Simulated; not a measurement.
Entries from a set of simulations; values are calculated unless marked as measured.

```xyz
8
Lattice="2.834 0.000 0.000 0.000 5.979 0.000 0.000 0.000 5.611" Properties=species:S:1:pos:R:3 pbc="T T T" subject="CrMoPN, from a guessed structure to a relaxed one" method="DFT, PBEsol, plane-wave PAW, files of the set soft_1, scalar-relativistic, ferromagnetic start, cell and ions relaxed at zero pressure; PAW set soft_1" program="unnamed code" settings="cutoff 420 eV, 9×5×5 k-mesh, Fermi-Dirac occupations, smearing width 0.05 eV, collinear spin, PAW set soft 1, starting moments 1 1 3 3 0 0 0 0 μB" cost="1 run, 2.8 min in all on 4 threads of Arm Neoverse V2, shared host (the runs of this entry)" notes="The run is spin-polarised, with a total moment of -1.56 μB a cell (absolute 2.06). The program’s warnings: seeded moment not kept." space_group_relaxed="Pmc2_1" conventional_cell="a = 2.834, b = 5.979, c = 5.611 Å; α = 90.0°, β = 90.0°, γ = 90.0°" volume_per_atom="11.88 Å³ (guess 11.94)" total_moment="1.56 μB in the cell of 8 atoms"
Mo    0.000    5.875    5.466
Mo    0.000    0.104    2.660
Cr    1.417    3.665    5.909
Cr    1.417    2.314    3.103
P     0.000    2.100    1.254
P     0.000    3.879    4.060
N     1.417    0.726    4.097
N     1.417    5.253    1.292
```

[Logs are printed without paths, hosts, clocks, repeated set-up lines and the standing remarks that a program may print on its own settings, such as how far it seeks lower states.]

[Hosts, paths, dates, database ids (printed as entryN), source tags and the programs' standing remarks are cut or masked in the printed files.]
